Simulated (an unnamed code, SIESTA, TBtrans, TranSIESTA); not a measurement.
# Transport through Al(111) with the stacking steps -, part 2 of 4

Aim: how much does the transmission of Al(111) with the stacking steps - hang on the level of theory? The current runs along the third cell vector; the first and last atoms are layers of the leads.

SIESTA 5.4.2, TranSIESTA 5.4.2, TBtrans 5.4.2 and the unnamed code; PBE, numerical atomic orbitals (DZP), PseudoDojo norm-conserving files converted to PSML; other levels are named step by step (the session's first sound run).

So far. Step 2 (Bulk run of the lead): SIESTA lists orbital radii in bohr. The longest on the lead's atoms, 7.97 bohr, is 4.22 Å, so two such orbitals overlap up to 8.43 Å; the nearest atoms of layers two apart are 9.47 Å apart. The projectors of the pseudopotentials let the Hamiltonian reach a little farther than the overlap. Step 3 (Self-consistent junction, 0 V, case PBE, DZP): The open region is not held to a fixed charge; it ends 7.2e-4 electron over neutrality, which is small.

## 4. Transmission at zero bias, case PBE, DZP

This step: PBE, numerical atomic orbitals (DZP), PseudoDojo norm-conserving files converted to PSML; open system by non-equilibrium Green functions (TBtrans 5.4.2).

T(E) comes from the Green function of the saved Hamiltonian with both leads attached, energy by energy.

TBT.fdf

```
TS.Voltage 0 eV
%block TBT.k
  18 0 0 0.0
  0 18 0 0.0
  0 0 1 0.0
%endblock TBT.k
%block TBT.Contour.line
  from -1.02 eV to 1.02 eV
  delta 0.04 eV
  method mid-rule
%endblock TBT.Contour.line
TBT.T.Bulk true
TBT.DOS.Gf true
TBT.T.Eig 0
TBT.Elecs.Eta 0.0001 eV
%include DEV.fdf
```

Launch:

```bash
> OMP_NUM_THREADS=1 mpirun -n 4 tbtrans TBT.fdf > dzp.tbt0.out
```

Numbers of over 12 decimals in the logs are rounded to 6 here.

The program printed:

```text
[set-up: chosen lines alone; mixer, timer, moment and ruler lines and repeats of a warning are left out throughout]
                           *  WELCOME TO TBtrans  *
reinit: Reading from file TBT.fdf
reinit: System Label: DEV
tbt: Number of transport k-points = 164
tbt: Electronic temperature (reference)             =  300.0000 K
tbt: No applied bias
tbt:           >> Electrodes <<
tbt: >> Left
tbt:   Chemical shift                               =    0.000000 eV
tbt:   Electronic temperature                       =  300.000000 K
tbt:   Electrode self-energy imaginary Eta          =  0.1000E-03 eV
tbt: >> Right
tbt:   Chemical shift                               =    0.000000 eV
tbt:   Electronic temperature                       =  300.000000 K
tbt:   Electrode self-energy imaginary Eta          =  0.1000E-03 eV
ts:              >> TBtrans contour <<
 Left principal cell is extending out with 384 elements:
    Atom 3 connects with atom 1
    Orbital 37 connects with orbital 11
    Hamiltonian value: |H(37,6368)|@R=2 =  0.108E-06 eV
    Overlap          :  S(37,6368)|@R=2 =   0.00
 Right principal cell is extending out with 384 elements:
    Atom 1 connects with atom 3
    Orbital 11 connects with orbital 37
    Hamiltonian value: |H(11,9826)|@R=-2 =  0.108E-06 eV
    Overlap          :  S(11,9826)|@R=-2 =   0.00
Region (8): [A]-device
  [ 4 -- 11 ]
  [ 1 -- 3 ]
  [ 4 -- 7 ]
  [ 12 -- 14 ]
  [ 8 -- 11 ]
Region (3): [TRI] device region
tbt: Estimated file size of DEV.TBT.nc: 5.913 MB
[...]
Currents (ensure entire Fermi function window):
Left -> Right, V [V] / I [A]:  0.00000     V /  0.00000     A
Left -> Right, V [V] / P [W]:  0.00000     V /  0.00000     W
```

Numbers from this step:

* transmission at the Fermi level: 1.153
* open channels of the lead: 1.299
* conductance: 1.164 G₀
* conductance per area: 1.28e15 S/m²

One spin. The transmission by energy, zero at the Fermi level:

| energy (eV) | transmission |
| --- | --- |
| -1.000 | 1.08 |
| -0.920 | 1.09 |
| -0.880 | 1.10 |
| -0.800 | 1.12 |
| -0.720 | 1.14 |
| -0.680 | 1.15 |
| -0.640 | 1.14 |
| -0.600 | 1.13 |
| -0.520 | 1.13 |
| -0.440 | 1.14 |
| -0.360 | 1.14 |
| -0.320 | 1.13 |
| -0.240 | 1.12 |
| -0.160 | 1.13 |
| -0.120 | 1.15 |
| -0.040 | 1.17 |
| 0.000 | 1.15 |
| 0.040 | 1.16 |
| 0.120 | 1.19 |
| 0.160 | 1.22 |
| 0.240 | 1.23 |
| 0.320 | 1.26 |
| 0.360 | 1.27 |
| 0.440 | 1.28 |
| 0.520 | 1.29 |
| 0.600 | 1.30 |
| 0.640 | 1.28 |
| 0.720 | 1.26 |
| 0.800 | 1.32 |
| 0.840 | 1.36 |
| 0.880 | 1.36 |
| 0.920 | 1.35 |
| 1.000 | 1.32 |

At the mean Fermi level; k in fractions of b1, b2. Transmission by k, the first 40 of 164 rows:

| k1 | k2 | weight | t |
| --- | --- | --- | --- |
| -0.4444 | 9.53e-19 | 0.006173 | 0.9989 |
| -0.3889 | 2.51e-17 | 0.006173 | 1.736 |
| -0.3333 | 1.99e-17 | 0.006173 | 0.6845 |
| -0.2778 | 8.68e-18 | 0.006173 | 0.9985 |
| -0.2222 | 4.76e-19 | 0.006173 | 0.9999 |
| -0.1667 | 9.94e-18 | 0.006173 | 1 |
| -0.1111 | 2.38e-19 | 0.006173 | 1 |
| -0.05556 | 1.19e-19 | 0.006173 | 1 |
| 0 | 0 | 0.003086 | 1 |
| 0.5 | -6.18e-18 | 0.003086 | 1.863 |
| -0.4444 | 0.05556 | 0.006173 | 1.849 |
| -0.3889 | 0.05556 | 0.006173 | 1.786 |
| -0.3333 | 0.05556 | 0.006173 | 1.497 |
| -0.2778 | 0.05556 | 0.006173 | 0.9418 |
| -0.2222 | 0.05556 | 0.006173 | 0.9998 |
| -0.1667 | 0.05556 | 0.006173 | 0.9999 |
| -0.1111 | 0.05556 | 0.006173 | 1 |
| -0.05556 | 0.05556 | 0.006173 | 1 |
| 0 | 0.05556 | 0.006173 | 1 |
| 0.05556 | 0.05556 | 0.006173 | 1 |
| 0.1111 | 0.05556 | 0.006173 | 1 |
| 0.1667 | 0.05556 | 0.006173 | 1 |
| 0.2222 | 0.05556 | 0.006173 | 0.9999 |
| 0.2778 | 0.05556 | 0.006173 | 0.9998 |
| 0.3333 | 0.05556 | 0.006173 | 0.9416 |
| 0.3889 | 0.05556 | 0.006173 | 1.497 |
| 0.4444 | 0.05556 | 0.006173 | 1.786 |
| 0.5 | 0.05556 | 0.006173 | 1.849 |
| -0.4444 | 0.1111 | 0.006173 | 1.853 |
| -0.3889 | 0.1111 | 0.006173 | 0.9686 |
| -0.3333 | 0.1111 | 0.006173 | 1.672 |
| -0.2778 | 0.1111 | 0.006173 | 0.9969 |
| -0.2222 | 0.1111 | 0.006173 | 0.9989 |
| -0.1667 | 0.1111 | 0.006173 | 0.9999 |
| -0.1111 | 0.1111 | 0.006173 | 0.9999 |
| -0.05556 | 0.1111 | 0.006173 | 1 |
| 0 | 0.1111 | 0.006173 | 1 |
| 0.05556 | 0.1111 | 0.006173 | 1 |
| 0.1111 | 0.1111 | 0.006173 | 1 |
| 0.1667 | 0.1111 | 0.006173 | 1 |

Mulliken DOS an atom, one spin over height of the atomic layer and energy from the Fermi level.

Ten even steps from '_' (0.128 states/eV) to '@' (0.318 states/eV), each cell a mean:
```
++************++
++++++++==++##**
::--::::::------
--**%%%%**====--
--========----::
::::....::::::::
::::....::------
::::....::::--::
::::::::::::--::
==##@@@@##++==--
::::::::::::--::
--============--
--======--====--
::------------..
--==========++--
--========++++==
::==++++==----::
--++****++====::
..::::::::----::
__..........::..
__________....__
__............__
```
Columns: height of the atomic layer (Å) from 8.16 to 24.5; rows upwards: energy from the Fermi level (eV) from -1 to 1.

One spin. Table of open channels of the lead by energy, zero at the Fermi level:

| energy (eV) | open channels of the lead |
| --- | --- |
| -1.000 | 1.24 |
| -0.920 | 1.21 |
| -0.800 | 1.24 |
| -0.720 | 1.28 |
| -0.600 | 1.24 |
| -0.520 | 1.24 |
| -0.440 | 1.28 |
| -0.320 | 1.28 |
| -0.240 | 1.28 |
| -0.160 | 1.34 |
| -0.040 | 1.37 |
| 0.000 | 1.30 |
| 0.040 | 1.30 |
| 0.160 | 1.41 |
| 0.240 | 1.43 |
| 0.320 | 1.43 |
| 0.440 | 1.48 |
| 0.520 | 1.48 |
| 0.600 | 1.48 |
| 0.720 | 1.45 |
| 0.800 | 1.48 |
| 0.920 | 1.60 |
| 1.000 | 1.54 |

One spin; device region. Table of density of states, device by energy, zero at the Fermi level; read off at these points:

| energy (eV) | density of states, device (states/eV) |
| --- | --- |
| -1.000 | 1.32 |
| -0.960 | 1.14 |
| -0.880 | 1.13 |
| -0.840 | 1.14 |
| -0.800 | 1.19 |
| -0.720 | 1.40 |
| -0.680 | 1.44 |
| -0.640 | 1.48 |
| -0.560 | 2.43 |
| -0.520 | 1.50 |
| -0.440 | 2.02 |
| -0.400 | 1.58 |
| -0.360 | 1.47 |
| -0.280 | 1.55 |
| -0.240 | 1.43 |
| -0.200 | 1.46 |
| -0.120 | 1.66 |
| -0.080 | 1.99 |
| -0.040 | 1.58 |
| 0.000 | 1.39 |
| 0.040 | 1.36 |
| 0.080 | 1.48 |
| 0.120 | 1.66 |
| 0.160 | 2.56 |
| 0.200 | 1.42 |
| 0.240 | 1.36 |
| 0.280 | 1.37 |
| 0.360 | 1.39 |
| 0.400 | 1.44 |
| 0.440 | 1.41 |
| 0.520 | 1.36 |
| 0.560 | 1.41 |
| 0.640 | 1.80 |
| 0.680 | 2.20 |
| 0.720 | 1.60 |
| 0.800 | 1.46 |
| 0.840 | 1.62 |
| 0.880 | 1.99 |
| 0.920 | 2.02 |
| 0.960 | 1.84 |
| 1.000 | 2.08 |

The conductance is 1.16 G0. By hand: With G0 = 2e²/h = 77.48 µS, G = 1.16 × 77.48 µS = 90.2 µS, a resistance of 11.1 kΩ a cell. Per area that is a resistance of 7.8e-4 Ω µm², or 0.0980 fΩ m² once the contact resistance of the lead's 1.330 channels (thermal mean) is taken off.

## 5. The same cell by plane waves

This step: PBE, plane waves with PAW; transmission by layers (unnamed code).

Plane waves have no basis tied to the atoms, so this run checks the orbital bases from outside. It uses PAW potentials and a periodic cell whose end atoms stand for the leads. Level: PBE, plane waves with PAW; transmission by layers.

input.yaml

```yaml
crystal:
  lattice:
    - [2.856711396, 0.0, 0.0]
    - [1.428355698, 2.4739846402, 0.0]
    - [0.0, 0.0, 32.6549312254]
  atoms:
    - { symbol: Al, position: [0.0, 0.0, 0.0357142857] }
    - { symbol: Al, position: [0.333333333, 0.333333333, 0.1071428571] }
    - { symbol: Al, position: [0.666666667, 0.666666667, 0.1785714286] }
    - { symbol: Al, position: [0.0, 0.0, 0.25] }
    - { symbol: Al, position: [0.333333333, 0.333333333, 0.3214285714] }
    - { symbol: Al, position: [0.666666667, 0.666666667, 0.3928571429] }
    - { symbol: Al, position: [0.333333333, 0.333333333, 0.4642857143] }
    - { symbol: Al, position: [0.666666667, 0.666666667, 0.5357142857] }
    - { symbol: Al, position: [0.0, 0.0, 0.6071428571] }
    - { symbol: Al, position: [0.333333333, 0.333333333, 0.6785714286] }
    - { symbol: Al, position: [0.666666667, 0.666666667, 0.75] }
    - { symbol: Al, position: [0.0, 0.0, 0.8214285714] }
    - { symbol: Al, position: [0.333333333, 0.333333333, 0.8928571429] }
    - { symbol: Al, position: [0.666666667, 0.666666667, 0.9642857143] }
kpoints:
  mp_grid: { grid: [10, 10, 1] }
hamiltonian:
  xc: pbe
scf:
  occupations: { method: fermi_dirac, width: 0.05 }
output:
  transmission: { leads: [[0, 3]], e_range: [-1.0, 1.0], de: 0.04, kmesh: [18, 18] }
  write_potential: true
  write_density: true
  volumetric_format: npy
```

Launch:

```bash
> dft run input.yaml --threads 4 --pin off --max-ram 7168MiB --backend cpu --events-out ev --progress --plain --runs-dir out
```

The program printed:

```text
Engine: dft, aarch64-unknown-linux-gnu
Pseudopotentials: kind: paw
Pseudopotential: Al, paw, valence charge 3, recommended cutoff 420 eV (normal), Al.paw
Functional definition: PBE
  parameter kappa = 0.804
  parameter beta = 0.066725
  exchange = pbe_x(kappa = kappa, mu = beta*pi^2/3)
  correlation = pbe_c(beta = beta)
Crystal: 14 atoms, lattice volume = 230.787 Å³
Basis set: ecut = 420 eV, 4501 PW (Γ)
Bands: 35, of which v1, the nominal top of the filled ones, is band 21 counted from 1 (20 counted from 0)
Symmetry: 12 space group operations
Space group: P-3m1 (ITA 164), of the structure as read, at distance tolerance 6.1e-5 Å
k-points: 14 of 100
Non-local potential: Al, projectors of the file, l = 0: 2, l = 1: 2, l = 2: 1
PAW form: soft (Blöchl's): semilocal exchange-correlation on the pseudo side does not see the compensation charge
PAW one-centre angular grid: Al, 110 points (default); XC on 64 Gauss nodes
Initial density: superposition of atomic densities (neutral atoms: chi_scale 0, normalization atom), corrected by the library's trained network
Initial wavefunctions: pseudopotential atomic-orbital guess
Functional: x = pbe(κ = 0.804, μ = 0.219515), c = pbe(β = 0.066725)
SCF iter   1: F=—  HF=-7524.927399 eV  |F-HF|=—  |Δ(HF+E_count)|=         —  Δρ=2.35e-3  dr2=2.13e0  ethr=1.77e-3  ⟨swp⟩=7.3  Hψ=2568  notcnv=0  defer=6
preconditioner: auto → Kerker (q_TF=auto, 2.054 Å⁻¹)  [metal: Δε(μ)=0.025 eV  Ē_g=7.354 eV  σ=0.050 eV  W_gap=0.12  n_scr=20 (ndim 8)  ℏωp=15.8 eV  f_vac=0.000  D(μ)=8.40/eV (n_scr^D=44)]
SCF iter   2: F=—  HF=-7524.912655 eV  |F-HF|=—  |Δ(HF+E_count)|=   1.47e-2  Δρ=1.08e-3  dr2=3.78e-1  ethr=1.77e-3  ⟨swp⟩=1.0  Hψ=602  notcnv=0  defer=6
SCF iter   3: F=—  HF=-7524.908910 eV  |F-HF|=—  |Δ(HF+E_count)|=   3.75e-3  Δρ=1.99e-4  dr2=4.58e-4  ethr=9.01e-4  ⟨swp⟩=1.0  Hψ=420  notcnv=0  defer=15
SCF iter   4: F=—  HF=-7524.908845 eV  |F-HF|=—  |Δ(HF+E_count)|=   6.46e-5  Δρ=3.20e-5  dr2=7.80e-6  ethr=1.09e-6  ⟨swp⟩=1.3  Hψ=436  notcnv=0  defer=23
SCF iter   5: F=—  HF=-7524.908834 eV  |F-HF|=—  |Δ(HF+E_count)|=   1.05e-5  Δρ=5.53e-6  dr2=4.36e-6  ethr=1.86e-8  ⟨swp⟩=1.5  Hψ=467  notcnv=0  defer=23
SCF iter   6: F=—  HF=-7524.908834 eV  |F-HF|=—  |Δ(HF+E_count)|=   4.69e-8  Δρ=1.60e-6  dr2=3.35e-7  ethr=1.04e-8  ⟨swp⟩=1.0  Hψ=420  notcnv=0  defer=23
SCF iter   7: F=-7524.908834 eV  HF=-7524.908834 eV  |F-HF|=7.48e-9  |Δ(HF+E_count)|=   3.73e-9  Δρ=3.67e-7  dr2=7.71e-9  ethr=2.38e-10  ⟨swp⟩=12.4  Hψ=1841  notcnv=0
SCF 1 converged in 7 iterations: F = -7524.908834 eV  dr2 = 7.71e-9
  greatest PAW one-centre occupation: 0.453 electrons in one spin orbital (limit 2), on the Al atom at site 6 (counted from 0), in its partial waves of l = 0
transmission: 156 of 1517 steps passed
transmission: 304 of 1517 steps passed
[...]
transmission: 1517 of 1517 steps passed
SCF converged after 7 iterations
Free energy (F): -7524.908834 eV
Harris-Foulkes:  -7524.908834 eV  (|F-HF|=7.48e-9)
Internal energy: -7524.840967 eV  (E = F + TS)
E sigma→0 (E₀):  -7524.874901 eV
Entropy (-TS):   -0.067867 eV (-4.848 meV/atom)
Fermi energy:    8.007971 eV
--- Per-component energies (eV) ---
  E_band       = 148.421454
  E_kinetic    = 318.941442
  E_local      = 138.742908  (includes V_loc(G=0)·N_el)
  E_nonlocal   = 144.591143
  E_hartree    = 1.432718
  E_xc         = -556.321968
  E_vxc        = -405.481846  (∫ρ·V_xc dr)
  E_paw        = -6542.707139  (= ΣΔE_a)
  E_vpaw       = -51.237603  (= ΣTr[D̂ρ^β])
  E_aug_tail   = -0.000031  (compensation charges beyond the density's cutoff)
  E_ewald      = -1029.520040
  E_smearing   = -0.067867  (= −TS)
  E_closure    = 0.000000  (closes the sum)
  Σ components = -7524.908834   (vs F -7524.908834, Δ=0.00e0)
--- Band table (eV; the first three rows and the last of 14) ---
  k-point 0: bands = [... 17 lower, 7.6600, 7.6605, 10.0931, 10.0937, 12.7281, 12.7291, 15.5241, 15.5308, ... 10 higher]
  k-point 1: bands = [... 17 lower, 7.8759, 7.8794, 10.2916, 10.3016, 12.8783, 12.9145, 15.3009, 15.4227, ... 10 higher]
  k-point 2: bands = [... 17 lower, 8.4737, 8.5312, 10.6166, 10.9089, 11.7105, 11.8997, 11.9673, 12.1866, ... 10 higher]
  k-point 13: bands = [... 17 lower, 6.0134, 6.0191, 6.2882, 6.2966, 6.4767, 6.5472, 6.6294, 6.6499, ... 10 higher]
--- Transmission ---
  basis      : 61 plane waves across, 41 finite elements along
  points     : 37, standing for a mesh of 18 x 18
  energies   : 51 from -1.000000 to 1.000000 eV about the Fermi level, 0.040000 eV apart; the leads are filled to 0.000000 eV, and channels, transmission and decay are at 0.000000 eV
  crystal 0  : Al3, at the sites [0, 3], period 6.9975 Å, over 32.65 Å; its Hamiltonian steps by up to 65.0 meV: too much for a lead, lay more layers or, if its atoms are ordered, name the step of that order
    offset         : up to 0.0000 Å between an atom of the period and one for which it stands
    channels       : 1.373457e0 a spin
    conductance    : none, the energies end too early or step too widely for 300 K: set another output.transmission.e_range or a lower de, or, where they end at an eighth of basis.ecutwfc, a higher one
    slowest decay  : 0.0908 /Å at (-0.3333, 0.3333)
  junction   : crystal 0 to crystal 0, -1.63 to 24.02 Å
    transmission   : 1.187627e0 a spin
    conductance    : none, the energies end too early or step too widely for 300 K: set another output.transmission.e_range or a lower de, or, where they end at an eighth of basis.ecutwfc, a higher one
```

The job ended after 48 s (4 threads; peak memory 0.55 GiB).

This step gave:

```yaml
free_energy: -7524.9088 eV
transmission_at_the_fermi_level: 1.188
```

One spin. Table of transmission by energy, zero at the Fermi level:

energy (eV), transmission and a bar from the least value:
```
   -1.000       1.08 
   -0.920       1.09 
   -0.880       1.10 #
   -0.800       1.11 ###
   -0.720       1.14 ######
   -0.640       1.14 ######
   -0.600       1.13 #####
   -0.520       1.14 ######
   -0.440       1.14 ######
   -0.360       1.15 #######
   -0.320       1.15 #######
   -0.240       1.12 ####
   -0.160       1.13 #####
   -0.120       1.15 #######
   -0.040       1.19 ###########
    0.000       1.19 ###########
    0.040       1.17 #########
    0.120       1.19 ############
    0.160       1.22 ###############
    0.240       1.25 #################
    0.320       1.27 ####################
    0.360       1.28 #####################
    0.440       1.30 #######################
    0.520       1.30 ########################
    0.560       1.31 ########################
    0.600       1.30 #######################
    0.640       1.30 #######################
    0.720       1.30 #######################
    0.800       1.33 ##########################
    0.880       1.36 ##############################
    0.920       1.37 ##############################
    1.000       1.31 ########################
```

One spin. Table of open channels of the lead by energy, zero at the Fermi level:

energy (eV), open channels of the lead and a bar from the least value:
```
   -1.000       1.24 ###
   -0.960       1.23 #
   -0.880       1.21 
   -0.840       1.21 
   -0.800       1.24 ###
   -0.720       1.28 ######
   -0.680       1.28 ######
   -0.640       1.28 ######
   -0.560       1.24 ###
   -0.520       1.24 ###
   -0.440       1.28 ######
   -0.400       1.28 ######
   -0.360       1.28 ######
   -0.280       1.35 ###########
   -0.240       1.28 ######
   -0.200       1.32 #########
   -0.120       1.34 ##########
   -0.080       1.37 #############
   -0.040       1.37 #############
    0.000       1.37 #############
    0.040       1.30 #######
    0.080       1.37 #############
    0.120       1.37 #############
    0.200       1.43 #################
    0.240       1.43 #################
    0.280       1.43 #################
    0.360       1.48 #####################
    0.400       1.48 #####################
    0.440       1.48 #####################
    0.520       1.48 #####################
    0.560       1.48 #####################
    0.640       1.48 #####################
    0.680       1.48 #####################
    0.720       1.48 #####################
    0.800       1.48 #####################
    0.840       1.52 ########################
    0.880       1.60 ##############################
    0.960       1.56 ###########################
    1.000       1.54 ##########################
```

The transmission at the Fermi level is 1.19.

At the Fermi level the transmission is 1.19.

(Part 2 of 4 ends here.)

[Logs are printed without paths, hosts, clocks, repeated set-up lines and the standing remarks that a program may print on its own settings, such as how far it seeks lower states.]

[Hosts, paths, dates, database ids (printed as entryN), source tags and the programs' standing remarks are cut or masked in the printed files.]

[The hand estimate by Mott's formula is printed only where it lies within 25 % of the full integral.]
